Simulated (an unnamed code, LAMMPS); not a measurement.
**A faulty run on Al77Cu23 (at. %) with crystalline order left by the classical run (87 atoms)**

Program: the unnamed code. The cell: 67 Al and 20 Cu.

The input, input.yaml:

```yaml
crystal:
  lattice:
    - [11.15635, 0.0, 0.0]
    - [0.0, 11.15635, 0.0]
    - [0.0, 0.0, 11.15635]
  atoms:
    - { symbol: Al, position: [0.9346, 0.28336, 0.43122] }
    - { symbol: Al, position: [0.36603, 0.37501, 0.3261] }
    - { symbol: Al, position: [0.66495, 0.58592, 0.42133] }
    - { symbol: Al, position: [0.2941, 0.5392, 0.95577] }
    - { symbol: Al, position: [0.11902, 0.88853, 0.66823] }
    - { symbol: Al, position: [0.43082, 0.33453, 0.84952] }
    - { symbol: Al, position: [0.46296, 0.9183, 0.13452] }
    - { symbol: Al, position: [0.94799, 0.28585, 0.15095] }
    - { symbol: Al, position: [0.0508, 0.1075, 0.29492] }
    - { symbol: Al, position: [0.45714, 0.17882, 0.44692] }
    - { symbol: Al, position: [0.835, 0.23362, 0.68235] }
    - { symbol: Al, position: [0.83003, 0.4787, 0.02102] }
    - { symbol: Al, position: [0.05165, 0.5575, 0.90396] }
    - { symbol: Al, position: [0.50705, 0.69062, 0.58205] }
    - { symbol: Al, position: [0.37329, 0.84861, 0.70198] }
    - { symbol: Al, position: [0.46181, 0.06267, 0.78494] }
    - { symbol: Al, position: [0.98976, 0.57415, 0.16942] }
    - { symbol: Al, position: [0.30846, 0.03219, 0.55873] }
    [... 63 atom lines left out ...]
    - { symbol: Cu, position: [0.74056, 0.39864, 0.53804] }
    - { symbol: Cu, position: [0.11278, 0.40517, 0.0529] }
    - { symbol: Cu, position: [0.58107, 0.90102, 0.92072] }
    - { symbol: Cu, position: [0.25203, 0.70886, 0.56584] }
    - { symbol: Cu, position: [0.25716, 0.53664, 0.18319] }
    - { symbol: Cu, position: [0.23793, 0.71976, 0.82429] }
kpoints:
  mp_grid: { grid: [2, 2, 2] }
hamiltonian:
  xc: pbe
scf:
  occupations: { method: fermi_dirac, width: 0.1 }
  eigensolver: { kind: { support_functions: { accuracy: medium, radius: 1.5 } } }
  max_iter: 50
output:
  forces: true
```

The run is started by

```bash
$ dft run input.yaml --threads 4 --pin off --max-ram 8192MiB --backend cpu --events-out ev --progress --plain --runs-dir out
```

The program printed:

```text
Warning: scf.eigensolver.kind.support_functions: disabling space-group detection — the functions' gradient is summed over unrotated k-points, so no spatial operation reduces the k-mesh or symmetrises the density; time reversal is kept, so that k and −k are solved as one point where they differ and the mesh holds both, and exact exchange and, on two spinor components, a DFT+U term hold to it where the run has them: [...]
settings of this run that can trade accuracy for cost: scf.eigensolver.kind.support_functions [...]
Engine: dft, aarch64-unknown-linux-gnu
Pseudopotentials: kind: paw
Pseudopotential: Al, paw, valence charge 3, recommended cutoff 420 eV (normal), Al.paw
Pseudopotential: Cu, paw, valence charge 19, recommended cutoff 420 eV (normal), Cu.paw
[... 5 lines on functional and potentials left out ...]
Error: SCF: the radius of support functions is under 3.65 Å, the least for these sites at the functions' level (scf.eigensolver.kind.support_functions.accuracy). Use scf.eigensolver.kind: auto, or type scf.eigensolver.kind.support_functions.radius at least as long, [...]
```

It took 1.5 s on 4 threads of Arm Neoverse V1, shared host; peak memory 0.29 GiB.

Q: Name the fault and the fix.

A radius far too short: support_functions.radius = 1.5.

The fix is to leave the radius at the level's default.

The run ended with an error.

[Logs are printed without paths, hosts, clocks, repeated set-up lines and the standing remarks that a program may print on its own settings, such as how far it seeks lower states.]

[Hosts, paths, dates, database ids (printed as entryN), source tags and the programs' standing remarks are cut or masked in the printed files.]
